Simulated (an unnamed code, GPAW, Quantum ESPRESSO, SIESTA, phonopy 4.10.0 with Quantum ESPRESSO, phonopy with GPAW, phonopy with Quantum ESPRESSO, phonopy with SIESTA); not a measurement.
# Y2C (P-3m1): zone-centre modes from displaced atoms, part 2 of 3

Is this structure of Y2C (P-3m1) stable at the zone centre, and do the programs agree?

unnamed code; DFT LDA, scalar-relativistic, plane waves, PAW (first level; the others are named where they enter).

So far. Step 5 (Tight relaxation): Little changed from the start: no atom moved by 0.005 Å and no cell edge by 0.1 %.

### 6. Reference phonons by linear response

Linear response needs no supercell and no finite shift, so it serves as the reference.

The input, input.yaml:

```yaml
crystal:
  lattice:
    - [3.4633781697, 0.0, 0.0]
    - [-1.7316890848, 2.9993734778, 0.0]
    - [0.0, 0.0, 28.6]
  atoms:
    - { symbol: C, position: [0.0, 0.0, 0.3496503497] }
    - { symbol: "Y", position: [0.3333333333, 0.6666666667, 0.3963553726] }
    - { symbol: "Y", position: [0.6666666667, 0.3333333333, 0.3029453268] }
  periodic: [true, true, false]
kpoints:
  mp_grid: { grid: [12, 12, 1] }
hamiltonian:
  xc: lda
scf:
  occupations: { method: fermi_dirac, width: 0.1 }
output:
  eigenvalues: true
phonons:
  method: dfpt
```

Started as:

```sh
> dft run input.yaml --threads 2 --pin off --max-ram 5120MiB --backend cpu --events-out ev --progress --plain --runs-dir out
```

Numbers of over 12 decimals in the logs are rounded to 6 here.

The program printed:

```text
Warning: crystal.symmetry: narrowed to the stabiliser of the run's FFT grids — unitary ops 12 → 6. A phonons.method: dfpt run fills in the rows of the dynamical matrix that it does not solve by its symmetry operations, which is exact only for operations that map its FFT grids onto themselves: filled in by any other, the frequencies could depend on the order in which like atoms are typed, or, by more than the grids' own error, on where the crystal sits among the grids' points. Excluded: 6 operations. The run can therefore solve more perturbations, solve them on more k-points, or both, and cost more. [rest of the remark cut]
[...]
Crystal: 3 atoms, lattice volume = 297.096 Å³
Basis set: ecut = 420 eV, 5777 PW (Γ), exchange–correlation on 48×48×384 points (8 copies of the dense FFT grid, shifted against one another)
Bands: 17, of which v1, the nominal top of the filled ones, is band 13 counted from 1 (12 counted from 0)
Symmetry: 12 space group operations
k-points: 43 of 144 (irreducible under 2 space group operations, time reversal used)
[...]
SCF iter   1: F=—  HF=-7734.036820 eV  |F-HF|=—  |Δ(HF+E_count)|=         —  Δρ=4.45e-3  dr2=1.12e-1  ethr=1.77e-3  ⟨swp⟩=9.6  Hψ=5405  notcnv=0
[...]
SCF iter  11: F=-7734.021935 eV  HF=-7734.021935 eV  |F-HF|=4.18e-11  |Δ(HF+E_count)|=  1.82e-10  Δρ=4.32e-8  dr2=8.79e-12  ethr=1.00e-12  ⟨swp⟩=11.2  Hψ=5288  notcnv=0
SCF 1 converged in 11 iterations: F = -7734.021935 eV  dr2 = 8.79e-12
[...]
DFPT response loops at Γ: preconditioner auto → none (partly filled bands, converged f_vac=0.703); β = 0.50; Broyden in place of MSR1
SCF converged after 11 iterations
Free energy (F): -7734.021935 eV
[...]
Internal energy: -7733.923931 eV  (E = F + TS)
E sigma→0 (E₀):  -7733.972933 eV
Entropy (-TS):   -0.098005 eV (-32.668 meV/atom)
Fermi energy:    -3.977508 eV
[...]
--- Band table (eV; the first three rows and the last of 43) ---
  k-point 0: bands = [... 9 lower, -8.0935, -5.5548, -5.5548, -5.0211, -4.2932, -2.7599, -1.8849, -1.8849]
  k-point 1: bands = [... 9 lower, -7.9285, -5.9241, -5.5199, -4.7040, -4.2709, -2.6793, -2.2633, -1.7459]
  k-point 2: bands = [... 9 lower, -7.4964, -6.3833, -5.4449, -4.4103, -4.1425, -3.0331, -2.3784, -1.3678]
  k-point 42: bands = [... 9 lower, -6.6991, -6.1627, -5.7909, -3.7144, -3.6158, -3.0337, -2.4997, -0.8423]
--- Phonons (Γ-DFPT): 6 representative perturbations + reference, on 43 of 144 k-points (Σ response iterations 28) ---
  ASR residual: 9.148e-5 → 0.000e0 eV/Å²; symmetrization residual: 3.266e-6 eV/Å²
  The last average, over the group as it would stand without the narrowing to the FFT grids, took up to 3.073e-7 eV/Å² of the zone centre's force constants
  ASR residual per site (eV/Å²): 9.15e-5 4.93e-5 4.89e-5
  Γ frequencies (cm⁻¹): 0.00 0.00 0.00 138.45 138.45 212.56 312.82 426.91 426.91
  non-analytic LO–TO correction: not included (Born effective charges unavailable; polar crystals: no LO–TO splitting at Γ)
```

The job ended after 85 s (2 threads of Arm Neoverse V1, shared host; peak memory 1 GiB).

Numbers from this step:

```yaml
sum_rule_residual_before_enforcement: 9.15e-5 eV/Å²
highest_optical_zone_centre_mode_no_lo_to_term: 426.9 cm⁻¹
lowest_optical_zone_centre_mode: 138.4 cm⁻¹
```

No LO-TO term; unit eigenvectors of the mass-weighted matrix. The modes at Γ (shares of kinetic energy by element, %):

| mode | frequency (cm⁻¹) | C % | Y % |
| --- | --- | --- | --- |
| 1 | 0.0 | 6 | 94 |
| 2 | 0.0 | 6 | 94 |
| 3 | 0.0 | 6 | 94 |
| 4 | 138.5 | 0 | 100 |
| 5 | 138.5 | 0 | 100 |
| 6 | 212.6 | 0 | 100 |
| 7 | 312.8 | 94 | 6 |
| 8 | 426.9 | 94 | 6 |
| 9 | 426.9 | 94 | 6 |

Displacements in mode 5 (138.5 cm⁻¹), the largest set to 1:
```
C1   0.00  0.00  0.00
Y2  -0.91 -1.00  0.00
Y3   0.91  1.00  0.00
```

Displacements in mode 8 (426.9 cm⁻¹), the largest set to 1:
```
C1   0.00  1.00  0.00
Y2   0.00 -0.07  0.00
Y3   0.00 -0.07  0.00
```

The lowest optical mode at Γ lies at 138 cm⁻¹.

### 7. Atoms to rest in the given cell, Quantum ESPRESSO LDA

The cell is kept, and the atoms are brought to rest at this level, so that the force constants belong to its own geometry. Plane waves with JTH PAW potentials: the basis doesn't move with the atoms and converges with the cutoff.

This step: DFT LDA, scalar-relativistic, plane waves, JTH PAW pseudopotentials (Quantum ESPRESSO 7.5).

The input, relax.py:

```python
import os
import numpy as np
from ase.io import read, write
from ase.calculators.espresso import Espresso, EspressoProfile
from ase.constraints import FixSymmetry
from ase.optimize import BFGS

def calculator(label):
    return Espresso(profile=EspressoProfile(command='mpirun -n 2 pw.x -nk 2', pseudo_dir=os.path.abspath('pseudo')), directory=label,
                    pseudopotentials={'C': 'C.upf', 'Y': 'Y.upf'}, kpts=(12, 12, 1),
                    input_data=dict(ecutwfc=50.0, ecutrho=250.0, occupations='smearing', smearing='fd', degauss=0.00735, conv_thr=1e-10,
                                    mixing_beta=0.7, electron_maxstep=200, tprnfor=True, tstress=False))

atoms = read('POSCAR')
atoms.set_constraint(FixSymmetry(atoms, symprec=1e-3))
atoms.calc = calculator('relax')
opt = BFGS(atoms, trajectory='relax.traj')
if not opt.run(fmax=0.002, steps=80):
    raise RuntimeError('relaxation not converged')
print('cell', atoms.cell.cellpar().round(4), 'volume per atom', round(atoms.get_volume() / len(atoms), 4))
```

The input, POSCAR:

```
C  Y 
 1.0000000000000000
     3.4633781696671160    0.0000000000000000   -0.0000000000000000
    -1.7316890848335580    2.9993734778441747    0.0000000000000000
    -0.0000000000000000    0.0000000000000000   28.6000000000000014
 C   Y  
   1   2
Direct
 -0.0000000000000000 -0.0000000000000000  0.3496503497000000
  0.3333333333333334  0.6666666666666667  0.3963553725597050
  0.6666666666666667  0.3333333333333334  0.3029453268402950
```

Started as:

```sh
> python relax.py
```

The program printed:

```text
[clock times left out]
Step          Energy          fmax
BFGS:    0    -7723.022296        0.026231
BFGS:    1    -7723.022314        0.020439
BFGS:    2    -7723.022343        0.001163
cell [  3.4634   3.4634  28.6     90.      90.     120.    ] volume per atom 99.0319
```

No atom moved by 0.005 Å in the relaxation.

The free energy falls by 0.0 meV an atom, and the optimiser's largest gradient ends at 0.001 eV/Å.

### 8. Forces on displaced atoms, Quantum ESPRESSO LDA

At the zone centre all cells move alike, so single atoms of the unit cell are moved, by 0.01 Å along the few directions that symmetry leaves unlike. In this tall cell the chosen directions point almost along c, so the in-plane shifts are only some thousandths of an Å and the in-plane and shear modes carry more noise.

The input, forces.py:

```python
import os
import numpy as np
from ase.io import read, write
from ase.calculators.espresso import Espresso, EspressoProfile
from glob import glob

def calculator(label):
    return Espresso(profile=EspressoProfile(command='mpirun -n 2 pw.x -nk 2', pseudo_dir=os.path.abspath('pseudo')), directory=label,
                    pseudopotentials={'C': 'C.upf', 'Y': 'Y.upf'}, kpts=(12, 12, 1),
                    input_data=dict(ecutwfc=50.0, ecutrho=250.0, occupations='smearing', smearing='fd', degauss=0.00735, conv_thr=1e-10,
                                    mixing_beta=0.7, electron_maxstep=200, tprnfor=True, tstress=False))

forces = []
for name in sorted(glob('POSCAR-*')):
    atoms = read(name, format='vasp')
    atoms.calc = calculator(name.replace('POSCAR', 'disp'))
    forces.append(atoms.get_forces())
    print(name, 'energy', round(atoms.get_potential_energy(), 6), 'eV  largest force', round(float(abs(forces[-1]).max()), 5), 'eV/A', flush=True)
np.save('forces.npy', np.array(forces))
```

The input, POSCAR:

```
C  Y 
 1.0000000000000000
     3.4633781976252305    0.0000000000000000    0.0000000000000000
    -1.7316890988126152    2.9993735020566117    0.0000000000000000
     0.0000000000000000    0.0000000000000000   28.5999999999999979
 C   Y  
   1   2
Direct
  0.0000000000000000  0.0000000000000000  0.3496503000000001
  0.3333333333333333  0.6666666666666666  0.3962959500000001
  0.6666666666666665  0.3333333333333333  0.3030046500000001
```

The input, displace.py:

```python
import phonopy
from phonopy.interface.calculator import read_crystal_structure, write_supercells_with_displacements

cell, info = read_crystal_structure('POSCAR', interface_mode='vasp')
ph = phonopy.Phonopy(cell, supercell_matrix=[1, 1, 1], primitive_matrix='P')
ph.generate_displacements(distance=0.01)
write_supercells_with_displacements('vasp', ph.supercell, ph.supercells_with_displacements)
ph.save('phonopy_disp.yaml')
print(len(ph.supercells_with_displacements), 'displaced supercells of', len(ph.supercell), 'atoms')
```

Started as:

```sh
> python displace.py
> python forces.py
```

The program printed:

```text
POSCAR-001 energy -7723.022139 eV  largest force 0.04049 eV/A
POSCAR-002 energy -7723.02192 eV  largest force 0.08386 eV/A
POSCAR-003 energy -7723.02193 eV  largest force 0.08276 eV/A
```

The largest force components lie between 0.040 and 0.084 eV/Å.

### 9. From forces to phonons, Quantum ESPRESSO LDA

Forces over shifts give the constants, symmetry fills in the rest, and the drift of the forces is removed so that the acoustic modes vanish at Γ.

The input, phonons.py:

```python
import numpy as np
import phonopy

ph = phonopy.load('phonopy_disp.yaml', produce_fc=False, is_nac=False)
f = np.load('forces.npy')
ph.forces = f - f.mean(axis=1, keepdims=True)
ph.produce_force_constants()
ph.symmetrize_force_constants()
ph.run_qpoints([[0, 0, 0]])
print('THz', np.round(ph.qpoints.frequencies[0], 3))
ph.set_irreps([0, 0, 0], degeneracy_tolerance=0.05)
ph.show_irreps()
```

Started as:

```sh
> python phonons.py
```

The program printed:

```text
THz [-0.     0.     0.     4.159  4.159  6.368  9.406 12.829 12.829]

-------------------------------
  Irreducible representations
-------------------------------
q-point: [0. 0. 0.]
Point group: -3m
Point group at q-point: -3m

Original rotation matrices:

     1         2         3         4         5         6
 --------  --------  --------  --------  --------  --------
  1  0  0  -1  0  0   0 -1  0   0  1  0  -1  1  0   1 -1  0
  0  1  0   0 -1  0   1 -1  0  -1  1  0  -1  0  0   1  0  0
  0  0  1   0  0 -1   0  0  1   0  0 -1   0  0  1   0  0 -1

     7         8         9        10        11        12
 --------  --------  --------  --------  --------  --------
  0  1  0   0 -1  0   1 -1  0  -1  1  0  -1  0  0   1  0  0
  1  0  0  -1  0  0   0 -1  0   0  1  0  -1  1  0   1 -1  0
  0  0 -1   0  0  1   0  0 -1   0  0  1   0  0 -1   0  0  1

Transformation matrix:

 1.000  0.000  0.000
 0.000  1.000  0.000
 0.000  0.000  1.000

Rotation matrices after transformation matrix:

     E         i        C3        S6        C3        S6
 --------  --------  --------  --------  --------  --------
  1  0  0  -1  0  0   0 -1  0   0  1  0  -1  1  0   1 -1  0
  0  1  0   0 -1  0   1 -1  0  -1  1  0  -1  0  0   1  0  0
  0  0  1   0  0 -1   0  0  1   0  0 -1   0  0  1   0  0 -1

    C2'       sgd       C2'       sgd       C2'       sgd
 --------  --------  --------  --------  --------  --------
  0  1  0   0 -1  0   1 -1  0  -1  1  0  -1  0  0   1  0  0
  1  0  0  -1  0  0   0 -1  0   0  1  0  -1  1  0   1 -1  0
  0  0 -1   0  0  1   0  0 -1   0  0  1   0  0 -1   0  0  1

Character table:

  1 (  -0.000): Not found. Try adjusting tolerance value in IRREPS.
    ( 3,   0.0) ( 3, 180.0) ( 0,   0.0) ( 0,   0.0) ( 0,   0.0) ( 0,   0.0)
    ( 1, 180.0) ( 1,   0.0) ( 1, 180.0) ( 1,   0.0) ( 1, 180.0) ( 1,   0.0)

  4 (   4.159): Eg
    ( 2,   0.0) ( 2,   0.0) ( 1, 180.0) ( 1, 180.0) ( 1, 180.0) ( 1, 180.0)
    ( 0,   0.0) ( 0,   0.0) ( 0,   0.0) ( 0,   0.0) ( 0,   0.0) ( 0,   0.0)

  6 (   6.368): A1g
    ( 1,   0.0) ( 1,   0.0) ( 1,   0.0) ( 1,   0.0) ( 1,   0.0) ( 1,   0.0)
    ( 1,   0.0) ( 1,   0.0) ( 1,   0.0) ( 1,   0.0) ( 1,   0.0) ( 1,   0.0)

  7 (   9.406): A2u
    ( 1,   0.0) ( 1, 180.0) ( 1,   0.0) ( 1, 180.0) ( 1,   0.0) ( 1, 180.0)
    ( 1, 180.0) ( 1,   0.0) ( 1, 180.0) ( 1,   0.0) ( 1, 180.0) ( 1,   0.0)

  8 (  12.829): Eu
    ( 2,   0.0) ( 2, 180.0) ( 1, 180.0) ( 1,   0.0) ( 1, 180.0) ( 1,   0.0)
    ( 0,   0.0) ( 0,   0.0) ( 0,   0.0) ( 0,   0.0) ( 0,   0.0) ( 0,   0.0)
```

Numbers from this step:

```
highest optical zone-centre mode (no LO-TO term) : 427.9 cm⁻¹
lowest optical zone-centre mode                  : 138.7 cm⁻¹
```

No LO-TO term; unit eigenvectors of the mass-weighted matrix. The modes at Γ (shares of kinetic energy by element, %):

| mode | frequency (cm⁻¹) | C % | Y % |
| --- | --- | --- | --- |
| 1 | 0.0 | 6 | 94 |
| 2 | 0.0 | 6 | 94 |
| 3 | 0.0 | 6 | 94 |
| 4 | 138.7 | 0 | 100 |
| 5 | 138.7 | 0 | 100 |
| 6 | 212.4 | 0 | 100 |
| 7 | 313.8 | 94 | 6 |
| 8 | 427.9 | 94 | 6 |
| 9 | 427.9 | 94 | 6 |

The highest optical mode goes from 426.9 cm⁻¹ in the first level to 427.9 cm⁻¹ in the same cell.

### 10. Side by side: unnamed-code LDA and Quantum ESPRESSO LDA JTH PAW 50

Modes are matched by rank at each shared wavevector, so modes of unlike symmetry can be paired where their order differs.

Numbers from this step:

```yaml
root_mean_square_difference: 0.72 cm⁻¹
largest_difference: 1.02 cm⁻¹
```

Mode numbers are those of the first run; the acoustic modes at Γ are left out. Frequencies side by side, by row:

| q (reciprocal lattice) | mode | unnamed-code LDA (cm⁻¹) | Quantum ESPRESSO LDA JTH PAW 50 (cm⁻¹) |
| --- | --- | --- | --- |
| 0 0 0 | 4 | 138.4 | 138.7 |
| 0 0 0 | 5 | 138.4 | 138.7 |
| 0 0 0 | 6 | 212.6 | 212.4 |
| 0 0 0 | 7 | 312.8 | 313.8 |
| 0 0 0 | 8 | 426.9 | 427.9 |
| 0 0 0 | 9 | 426.9 | 427.9 |

The largest difference on the solved modes is 1.02 cm⁻¹, 0.24 % of the first level's highest frequency.

### 11. Atoms to rest in the given cell, SIESTA LDA TZP

The cell is kept, and the atoms are brought to rest at this level, so that the force constants belong to its own geometry. Strictly confined atomic orbitals (TZP) keep the basis small; forces then carry an error of the basis and a ripple from the real-space grid.

This step: DFT LDA, numerical atomic orbitals (TZP), PseudoDojo norm-conserving pseudopotentials converted to PSML (SIESTA 5.4.2).

The input, relax.py:

```python
import os
import numpy as np
from ase.io import read, write
from ase.units import Rydberg
from ase.calculators.siesta import Siesta
from ase.calculators.siesta.parameters import Species
from ase.constraints import FixSymmetry
from ase.optimize import BFGS

def calculator(label):
    return Siesta(label='siesta', directory=label, command='mpirun -n 2 siesta < PREFIX.fdf > PREFIX.out', xc='PW92', basis_set='TZP',
                  energy_shift=0.01 * Rydberg, mesh_cutoff=300 * Rydberg, spin='non-polarized', pseudo_path=os.path.abspath('pseudo'), symlink_pseudos=True,
                  species=[Species(symbol=e, basis_set='TZP', pseudopotential=e + '.psml') for e in ['C', 'Y']],
                  fdf_arguments={'kgrid.MonkhorstPack': ['12 0 0 0.0', '0 12 0 0.0', '0 0 1 0.0'], 'SCF.DM.Tolerance': 1e-6, 'MaxSCFIterations': 200, 'SCF.MustConverge': True,
                                 'ElectronicTemperature': '0.1 eV', 'SCF.Mixer.Weight': 0.2, 'SCF.Mixer.History': 8, 'Diag.ParallelOverK': True})

atoms = read('POSCAR')
atoms.set_constraint(FixSymmetry(atoms, symprec=1e-3))
atoms.calc = calculator('relax')
opt = BFGS(atoms, trajectory='relax.traj')
if not opt.run(fmax=0.002, steps=80):
    raise RuntimeError('relaxation not converged')
print('cell', atoms.cell.cellpar().round(4), 'volume per atom', round(atoms.get_volume() / len(atoms), 4))
```

The input, POSCAR:

```
C  Y 
 1.0000000000000000
     3.4633781696671160    0.0000000000000000   -0.0000000000000000
    -1.7316890848335580    2.9993734778441747    0.0000000000000000
    -0.0000000000000000    0.0000000000000000   28.6000000000000014
 C   Y  
   1   2
Direct
 -0.0000000000000000 -0.0000000000000000  0.3496503497000000
  0.3333333333333334  0.6666666666666667  0.3963553725597050
  0.6666666666666667  0.3333333333333334  0.3029453268402950
```

Started as:

```sh
> python relax.py
```

The program printed:

```text
[clock times left out]
Step          Energy          fmax
BFGS:    0    -2386.278566        0.055974
BFGS:    1    -2386.278646        0.044150
BFGS:    2    -2386.278771        0.001542
cell [  3.4634   3.4634  28.6     90.      90.     120.    ] volume per atom 99.0319
```

Hardly anything moved in the relaxation; the energy changed by under 0.2 meV an atom.

The free energy falls by 0.1 meV an atom, and the optimiser's largest gradient ends at 0.002 eV/Å.

### 12. Forces on displaced atoms, SIESTA LDA TZP

In this tall cell the chosen directions point almost along c, so the in-plane shifts are only some thousandths of an Å and the in-plane and shear modes carry more noise.

The input, forces.py:

```python
import os
import numpy as np
from ase.io import read, write
from ase.units import Rydberg
from ase.calculators.siesta import Siesta
from ase.calculators.siesta.parameters import Species
from glob import glob

def calculator(label):
    return Siesta(label='siesta', directory=label, command='mpirun -n 2 siesta < PREFIX.fdf > PREFIX.out', xc='PW92', basis_set='TZP',
                  energy_shift=0.01 * Rydberg, mesh_cutoff=300 * Rydberg, spin='non-polarized', pseudo_path=os.path.abspath('pseudo'), symlink_pseudos=True,
                  species=[Species(symbol=e, basis_set='TZP', pseudopotential=e + '.psml') for e in ['C', 'Y']],
                  fdf_arguments={'kgrid.MonkhorstPack': ['12 0 0 0.0', '0 12 0 0.0', '0 0 1 0.0'], 'SCF.DM.Tolerance': 1e-6, 'MaxSCFIterations': 200, 'SCF.MustConverge': True,
                                 'ElectronicTemperature': '0.1 eV', 'SCF.Mixer.Weight': 0.2, 'SCF.Mixer.History': 8, 'Diag.ParallelOverK': True})

forces = []
for name in sorted(glob('POSCAR-*')):
    atoms = read(name, format='vasp')
    atoms.calc = calculator(name.replace('POSCAR', 'disp'))
    forces.append(atoms.get_forces())
    print(name, 'energy', round(atoms.get_potential_energy(), 6), 'eV  largest force', round(float(abs(forces[-1]).max()), 5), 'eV/A', flush=True)
np.save('forces.npy', np.array(forces))
```

The input, POSCAR:

```
C  Y 
 1.0000000000000000
     3.4633781976252305    0.0000000000000000    0.0000000000000000
    -1.7316890988126152    2.9993735020566117    0.0000000000000000
     0.0000000000000000    0.0000000000000000   28.5999999999999979
 C   Y  
   1   2
Direct
  0.0000000000000000  0.0000000000000000  0.3496503000000001
  0.3333333333333333  0.6666666666666666  0.3964876500000001
  0.6666666666666665  0.3333333333333333  0.3028129500000001
```

displace.py is that of step 8.

Started as:

```sh
> python displace.py
> python forces.py
```

The program printed:

```text
POSCAR-001 energy -2386.17973 eV  largest force 0.04408 eV/A
POSCAR-002 energy -2386.180116 eV  largest force 0.08697 eV/A
POSCAR-003 energy -2386.178847 eV  largest force 0.08616 eV/A
```

The largest force components lie between 0.044 and 0.087 eV/Å.

(Continued in part 3 of 3.)

[Host names and launcher messages were left out of these logs when they were recorded.]

[Logs are printed without paths, hosts, clocks, repeated set-up lines and the standing remarks that a program may print on its own settings, such as how far it seeks lower states.]

[Hosts, paths, dates, database ids (printed as entryN), source tags and the programs' standing remarks are cut or masked in the printed files.]
